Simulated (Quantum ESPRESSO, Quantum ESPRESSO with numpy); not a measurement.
# Carriers in Zn3CdTe4 (ordered alloy, x = 0.75, cubic ordering, run in its primitive cell, cell built by hand), part 6 of 7

Aim: where do the bands of Zn3CdTe4 (ordered alloy, x = 0.75, cubic ordering, run in its primitive cell, cell built by hand) have their extrema, how heavy are electrons and holes, and what Seebeck coefficient follows?

Quantum ESPRESSO 7.5; DFT PBEsol, scalar-relativistic, plane waves, GBRV ultrasoft pseudopotentials.

So far, gap on the ground-state mesh (eV): step 2 (a first look on a coarse mesh) 0.974; step 3 (relaxing cell and atoms, occupations fixed, SCF threshold …) 1.02. The relaxed cell has a = 6.176 Å (conventional setting).

The structure was built from a prototype and need not be the compound's stable phase.

### 7. Curvature at the band edges

The curvature is taken from levels at small steps around each extremum, in 13 directions and at two step lengths.

File bands.in:

```
&control
  verbosity = 'high'
   calculation = 'bands'
   prefix = 'x'
   outdir = './tmp'
   pseudo_dir = './pseudo'
/
&system
  nbnd = 62
   ibrav = 0
   nat = 8
   ntyp = 3
   ecutwfc = 45.0
   ecutrho = 270.0
   occupations = 'fixed'
/
&electrons
  diago_full_acc = .true.
  diago_thr_init = 1.0d-9
   conv_thr = 1.0d-12
   mixing_beta = 0.7
   electron_maxstep = 100
/
ATOMIC_SPECIES
 Zn     65.3800  Zn.upf
 Cd    112.4140  Cd.upf
 Te    127.6000  Te.upf
CELL_PARAMETERS angstrom
     6.175760718    0.000000000    0.000000000
     0.000000000    6.175760718    0.000000000
     0.000000000    0.000000000    6.175760718
ATOMIC_POSITIONS crystal
 Zn     0.000000000   0.000000000   0.500000000
 Zn     0.000000000   0.500000000   0.000000000
 Zn     0.500000000   0.000000000   0.000000000
 Cd     0.500000000   0.500000000   0.500000000
 Te     0.240331761   0.240331761   0.759668239
 Te     0.240331761   0.759668239   0.240331761
 Te     0.759668239   0.240331761   0.240331761
 Te     0.759668239   0.759668239   0.759668239
K_POINTS crystal
 159
   0.000000000  0.000000000  0.000000000 1
   0.007863223  0.000000000  0.000000000 1
   0.000000000  0.007863223  0.000000000 1
   0.000000000  0.000000000  0.007863223 1
   0.005560138  0.005560138  0.000000000 1
   0.005560138 -0.005560138  0.000000000 1
   0.005560138  0.000000000  0.005560138 1
   0.005560138  0.000000000 -0.005560138 1
      [... 151 more points cut here ...]
```

Launch:

```
$ OMP_NUM_THREADS=1 mpirun -n 4 pw.x -nk 4 -in bands.in > bands.out
```

What it wrote:

```text
[banner, memory and clock lines left out]
Program PWSCF v.7.5

     Atomic positions and unit cell read from directory:
     ./tmp/x.save/

     Message from routine setup:
     using ibrav=0 with symmetry is DISCOURAGED, use correct ibrav instead

     G-vector sticks info

     bravais-lattice index     =            0
     lattice parameter (alat)  =      11.6705  a.u.
     unit-cell volume          =    1589.5273 (a.u.)^3
     number of atoms/cell      =            8
     number of atomic types    =            3
     number of electrons       =        96.00
     number of Kohn-Sham states=           62
     kinetic-energy cutoff     =      45.0000  Ry
     charge density cutoff     =     270.0000  Ry
     Exchange-correlation= SLA  PW   PSX  PSC
                           (   1   4  10   8   0   0   0)

     celldm(1)=  11.670496  celldm(2)=   0.000000  celldm(3)=   0.000000
     celldm(4)=   0.000000  celldm(5)=   0.000000  celldm(6)=   0.000000

     crystal axes: (cart. coord. in units of alat)
               a(1) = (   1.000000   0.000000   0.000000 )
               a(2) = (   0.000000   1.000000   0.000000 )
               a(3) = (   0.000000   0.000000   1.000000 )

     reciprocal axes: (cart. coord. in units 2 pi/alat)
               b(1) = (  1.000000  0.000000  0.000000 )
               b(2) = (  0.000000  1.000000  0.000000 )
               b(3) = (  0.000000  0.000000  1.000000 )

     PseudoPot. # 1 for Zn read from file:
     ./pseudo/Zn.upf
     Pseudo is Ultrasoft, Zval = 20.0
     Using radial grid of  943 points,  6 beta functions with:
                l(1) =   0
                l(2) =   0
                l(3) =   1
                l(4) =   1
                l(5) =   2
                l(6) =   2
     Q(r) pseudized with  8 coefficients,  rinner =    1.100   1.100   1.100
                                                       1.100   1.100

     PseudoPot. # 2 for Cd read from file:
     ./pseudo/Cd.upf
     Pseudo is Ultrasoft + core correction, Zval = 12.0
     Using radial grid of  889 points,  6 beta functions with:
                l(1) =   0
                l(2) =   0
                l(3) =   1
                l(4) =   1
                l(5) =   2
                l(6) =   2
     Q(r) pseudized with  6 coefficients,  rinner =    1.000   1.000   1.000
                                                       1.000   1.000

     PseudoPot. # 3 for Te read from file:
     ./pseudo/Te.upf
     Pseudo is Ultrasoft + core correction, Zval =  6.0
     Using radial grid of  891 points,  5 beta functions with:
                l(1) =   0
                l(2) =   0
                l(3) =   1
                l(4) =   1
                l(5) =   2
     Q(r) pseudized with  6 coefficients,  rinner =    1.800   1.800   1.800
                                                       1.800   1.800

     atomic species   valence    mass     pseudopotential
     Zn               20.00    65.38000     Zn( 1.00)
     Cd               12.00   112.41400     Cd( 1.00)
     Te                6.00   127.60000     Te( 1.00)

     24 Sym. Ops. (no inversion) found

   Cartesian axes

     site n.     atom                  positions (alat units)
         1        Zn     tau(   1) = (   0.0000000   0.0000000   0.5000000  )
         2        Zn     tau(   2) = (   0.0000000   0.5000000   0.0000000  )
         3        Zn     tau(   3) = (   0.5000000   0.0000000   0.0000000  )
         4        Cd     tau(   4) = (   0.5000000   0.5000000   0.5000000  )
         5        Te     tau(   5) = (   0.2403318   0.2403318   0.7596682  )
         6        Te     tau(   6) = (   0.2403318   0.7596682   0.2403318  )
         7        Te     tau(   7) = (   0.7596682   0.2403318   0.2403318  )
         8        Te     tau(   8) = (   0.7596682   0.7596682   0.7596682  )

   Crystallographic axes

     site n.     atom                  positions (cryst. coord.)
         1        Zn     tau(   1) = (  0.0000000  0.0000000  0.5000000  )
         2        Zn     tau(   2) = (  0.0000000  0.5000000  0.0000000  )
         3        Zn     tau(   3) = (  0.5000000  0.0000000  0.0000000  )
         4        Cd     tau(   4) = (  0.5000000  0.5000000  0.5000000  )
         5        Te     tau(   5) = (  0.2403318  0.2403318  0.7596682  )
         6        Te     tau(   6) = (  0.2403318  0.7596682  0.2403318  )
         7        Te     tau(   7) = (  0.7596682  0.2403318  0.2403318  )
         8        Te     tau(   8) = (  0.7596682  0.7596682  0.7596682  )

     number of k points=   159
                       cart. coord. in units 2pi/alat
        k(    1) = (   0.0000000   0.0000000   0.0000000), wk =   0.0125786
        k(    2) = (   0.0078632   0.0000000   0.0000000), wk =   0.0125786
        k(    3) = (   0.0000000   0.0078632   0.0000000), wk =   0.0125786
        k(    4) = (   0.0000000   0.0000000   0.0078632), wk =   0.0125786
        k(    5) = (   0.0055601   0.0055601   0.0000000), wk =   0.0125786
        k(    6) = (   0.0055601  -0.0055601   0.0000000), wk =   0.0125786
        [...]

                       cryst. coord.
        k(    1) = (   0.0000000   0.0000000   0.0000000), wk =   0.0125786
        k(    2) = (   0.0078632   0.0000000   0.0000000), wk =   0.0125786
        k(    3) = (   0.0000000   0.0078632   0.0000000), wk =   0.0125786
        k(    4) = (   0.0000000   0.0000000   0.0078632), wk =   0.0125786
        k(    5) = (   0.0055601   0.0055601   0.0000000), wk =   0.0125786
        k(    6) = (   0.0055601  -0.0055601   0.0000000), wk =   0.0125786
        [...]

     Dense  grid:   119177 G-vectors     FFT dimensions: (  64,  64,  64)

     Smooth grid:    64589 G-vectors     FFT dimensions: (  50,  50,  50)

     Dynamical RAM for                 wfc:       7.67 MB

     Dynamical RAM for     wfc (w. buffer):       7.67 MB

     Dynamical RAM for           str. fact:       5.46 MB

     Dynamical RAM for           local pot:       0.00 MB

     Dynamical RAM for          nlocal pot:      15.33 MB

     Dynamical RAM for                qrad:       3.96 MB

     Dynamical RAM for          rho,v,vnew:      11.46 MB

     Dynamical RAM for           G-vectors:       7.31 MB

     Dynamical RAM for          h,s,v(r/c):       0.70 MB

     Dynamical RAM for          <psi|beta>:       0.12 MB

     Dynamical RAM for                 psi:      15.33 MB

     Dynamical RAM for                hpsi:      15.33 MB

     Dynamical RAM for                spsi:      15.33 MB

     Dynamical RAM for      wfcinit/wfcrot:      15.42 MB

     Dynamical RAM for           addusdens:      87.74 MB

     The potential is recalculated from file :
     ./tmp/x.save/charge-density

     negative rho (up, down):  2.187E-02 0.000E+00
     Starting wfcs are   64 randomized atomic wfcs

     Band Structure Calculation
     Davidson diagonalization with overlap

     Computing kpt #:     1  of    40 on this pool

     Computing kpt #:     2  of    40 on this pool
     c_bands:  1 eigenvalues not converged

     Computing kpt #:     3  of    40 on this pool
     c_bands:  1 eigenvalues not converged

     Computing kpt #:     4  of    40 on this pool

     Computing kpt #:     5  of    40 on this pool
     c_bands:  1 eigenvalues not converged

     Computing kpt #:     6  of    40 on this pool
     c_bands:  1 eigenvalues not converged

     Computing kpt #:     7  of    40 on this pool
     c_bands:  1 eigenvalues not converged

     Computing kpt #:     8  of    40 on this pool
     c_bands:  1 eigenvalues not converged

     Computing kpt #:     9  of    40 on this pool
     c_bands:  1 eigenvalues not converged

     Computing kpt #:    10  of    40 on this pool
     c_bands:  1 eigenvalues not converged

     Computing kpt #:    11  of    40 on this pool

     Computing kpt #:    12  of    40 on this pool

     Computing kpt #:    13  of    40 on this pool

     Computing kpt #:    14  of    40 on this pool

     Computing kpt #:    15  of    40 on this pool
     c_bands:  1 eigenvalues not converged

     Computing kpt #:    16  of    40 on this pool
     c_bands:  1 eigenvalues not converged

[...]
c_bands:  1 eigenvalues not converged

[...]
c_bands:  1 eigenvalues not converged

[...]
c_bands:  1 eigenvalues not converged

[...]
c_bands:  1 eigenvalues not converged

[...]
c_bands:  1 eigenvalues not converged

[...]
c_bands:  1 eigenvalues not converged

[...]
c_bands:  1 eigenvalues not converged

[...]
c_bands:  1 eigenvalues not converged

     Computing kpt #:    33  of    40 on this pool
     c_bands:  1 eigenvalues not converged

     Computing kpt #:    34  of    40 on this pool
     c_bands:  1 eigenvalues not converged

     Computing kpt #:    35  of    40 on this pool
     c_bands:  1 eigenvalues not converged

     Computing kpt #:    36  of    40 on this pool
     c_bands:  1 eigenvalues not converged

     Computing kpt #:    37  of    40 on this pool
     c_bands:  1 eigenvalues not converged

     Computing kpt #:    38  of    40 on this pool
     c_bands:  1 eigenvalues not converged

     Computing kpt #:    39  of    40 on this pool
     c_bands:  1 eigenvalues not converged

     Computing kpt #:    40  of    40 on this pool
     c_bands:  1 eigenvalues not converged

     ethr =  1.00E-09,  avg # of iterations = 90.8

     End of band structure calculation

          k = 0.0000 0.0000 0.0000 (  8217 PWs)   bands (ev):

  -119.6119-119.6119-119.6119 -73.9387 -73.9387 -73.9387 -73.9385 -73.9385
   -73.9385 -73.9304 -73.9304 -73.9304  -5.9417  -4.9021  -4.9021  -4.9021
    -2.2812  -2.2812  -2.2582  -2.2582  -2.2582  -1.0475  -1.0475  -1.0475
    -1.0353  -0.9629  -0.9629  -0.9629  -0.9507  -0.9507  -0.8573  -0.8573
    -0.8428  -0.7119  -0.7119  -0.7119   0.7391   0.7391   1.1905   3.6263
     3.6263   3.6263   3.6828   3.6828   3.6828   5.7936   5.7936   5.7936
     6.8144   7.8292   8.1032   8.1032   8.1032   8.1739   8.1739  10.1892
    10.1892  10.1892  13.2550  15.0702  15.0702  15.4694

          k = 0.0079 0.0000 0.0000 (  8217 PWs)   bands (ev):

  -119.6119-119.6119-119.6119 -73.9387 -73.9387 -73.9387 -73.9385 -73.9385
   -73.9385 -73.9304 -73.9304 -73.9304  -5.9416  -4.9022  -4.9021  -4.9021
    -2.2812  -2.2812  -2.2582  -2.2582  -2.2582  -1.0476  -1.0475  -1.0475
    -1.0353  -0.9630  -0.9629  -0.9629  -0.9507  -0.9506  -0.8573  -0.8573
    -0.8428  -0.7121  -0.7118  -0.7118   0.7392   0.7397   1.1908   3.6260
     3.6261   3.6261   3.6823   3.6829   3.6829   5.7904   5.7931   5.7931
     6.8175   7.8300   8.1021   8.1041   8.1041   8.1748   8.1759  10.1882
    10.1899  10.1899  13.2564  15.0651  15.0691  15.4644

          k = 0.0000 0.0079 0.0000 (  8217 PWs)   bands (ev):

  -119.6119-119.6119-119.6119 -73.9387 -73.9387 -73.9387 -73.9385 -73.9385
   -73.9385 -73.9304 -73.9304 -73.9304  -5.9416  -4.9022  -4.9021  -4.9021
    -2.2812  -2.2812  -2.2582  -2.2582  -2.2582  -1.0476  -1.0475  -1.0475
    -1.0353  -0.9630  -0.9629  -0.9629  -0.9507  -0.9506  -0.8573  -0.8573
    -0.8428  -0.7121  -0.7118  -0.7118   0.7392   0.7397   1.1908   3.6260
[...]
10.1899  10.1899  13.2564  15.0651  15.0691  15.4644

          k = 0.0000 0.0000 0.0079 (  8217 PWs)   bands (ev):

  -119.6119-119.6119-119.6119 -73.9387 -73.9387 -73.9387 -73.9385 -73.9385
[...]
3.6261   3.6261   3.6823   3.6829   3.6829   5.7904   5.7931   5.7931
     6.8175   7.8300   8.1021   8.1041   8.1041   8.1748   8.1759  10.1882
    10.1899  10.1899  13.2564  15.0651  15.0691  15.4644

     [... levels at further points cut ...]
          k = 0.0170-0.0170-0.0170 (  8187 PWs)   bands (ev):

  -119.6119-119.6119-119.6119 -73.9386 -73.9386 -73.9386 -73.9385 -73.9385
   -73.9385 -73.9303 -73.9303 -73.9303  -5.9399  -4.9030  -4.9030  -4.9027
    -2.2813  -2.2813  -2.2587  -2.2582  -2.2582  -1.0479  -1.0475  -1.0475
    -1.0344  -0.9635  -0.9635  -0.9632  -0.9502  -0.9502  -0.8574  -0.8574
    -0.8429  -0.7126  -0.7126  -0.7121   0.7433   0.7433   1.1944   3.6197
     3.6197   3.6291   3.6738   3.6852   3.6852   5.7432   5.7905   5.7905
     6.8566   7.8402   8.1025   8.1025   8.1134   8.1932   8.1932  10.1876
    10.1947  10.1947  13.2747  15.0278  15.0278  15.4204

     XML data file, pseudopotentials, collected wavefunctions
```

It took 8.3 min on 4 MPI ranks of Arm Neoverse V1, shared host; peak memory 0.16 GiB.

Numbers from this step:

* gap: 1.021 eV
* least direct gap at the extrema: 1.021 eV

Principal masses from central differences at 0.008 and 0.03 1/Å; none where several bands meet, where no mass tensor could be fitted or where the gap at the point is too small for a parabola; 0.04 and 0.08 1/Å away from Γ, extrapolated to zero step, since the plane-wave count jumps with k. Band extrema:

```csv
band,point,k1,k2,k3,valleys in the zone,degeneracy,E - E_VBM (eV),direct gap there (eV),m1 (m_e),m2 (m_e),m3 (m_e),DOS mass of one valley (m_e),conductivity mass (m_e),non-parabolicity (1/eV)
conduction,Γ,0,0,0,1,1,1.021,1.021,0.0773,0.0773,0.0773,0.0773,0.0773,1.1
conduction,R,0.5,0.5,0.5,1,3,1.637,2.342,-,-,-,-,-,-
valence,Γ,0,0,0,1,3,0,1.021,-,-,-,-,-,-
```

Cartesian directions of the cell. Directional masses, by row:

```csv
band,point,branch from the edge,offset from the edge (eV),m along 100 (m_e),m along 010 (m_e),m along 001 (m_e),m along 110 (m_e),m along 101 (m_e),m along 011 (m_e),m along 111 (m_e)
conduction,Γ,1,0,0.0772,0.0772,0.0772,0.0773,0.0773,0.0773,0.0773
conduction,R,1,0,0.213,0.213,0.213,0.38,0.38,0.38,0.577
conduction,R,2,0,0.213,0.213,0.213,0.215,0.215,0.215,0.157
conduction,R,3,0,0.194,0.194,0.194,0.139,0.139,0.139,0.157
valence,Γ,1,0,0.495,0.495,0.495,3,3,3,1.12
valence,Γ,2,0,0.495,0.495,0.495,0.495,0.495,0.495,1.12
valence,Γ,3,0,0.0767,0.0767,0.0767,0.0679,0.0679,0.0679,0.0654
```

Band alignment, in eV, zero at the valence-band maximum:

```csv
,energy (eV)
conduction Γ,1.02
conduction R,1.64
conduction R,1.64
conduction R,1.64
valence Γ,0.00
valence Γ,0.00
valence Γ,0.00
```

The refined gap is 1.021 eV, within a few meV of the value on the ground-state mesh. The valence top is threefold here, which spin–orbit coupling would split.

### 8. Transport from the interpolated bands

Boltzmann transport with one relaxation time: doping only moves the chemical potential, and τ drops out of the Seebeck and Hall coefficients.

This step: DFT PBEsol, scalar-relativistic, plane waves, GBRV ultrasoft pseudopotentials (Quantum ESPRESSO with numpy post-processing).

This step gave:

| Quantity | Value |
| --- | --- |
| hole density-of-states mass at 300 K | 1.35 m_e, all valleys |
| electron density-of-states mass at 300 K | 0.0952 m_e, all valleys; rough where light |
| gap used | 1.021 eV |

(Continued in part 7 of 7.)

[Launcher and loader lines and one remark on files are left out of these logs.]

[Logs are printed without paths, hosts, clocks, repeated set-up lines and the standing remarks that a program may print on its own settings, such as how far it seeks lower states.]

[Hosts, paths, dates, database ids (printed as entryN), source tags and the programs' standing remarks are cut or masked in the printed files.]
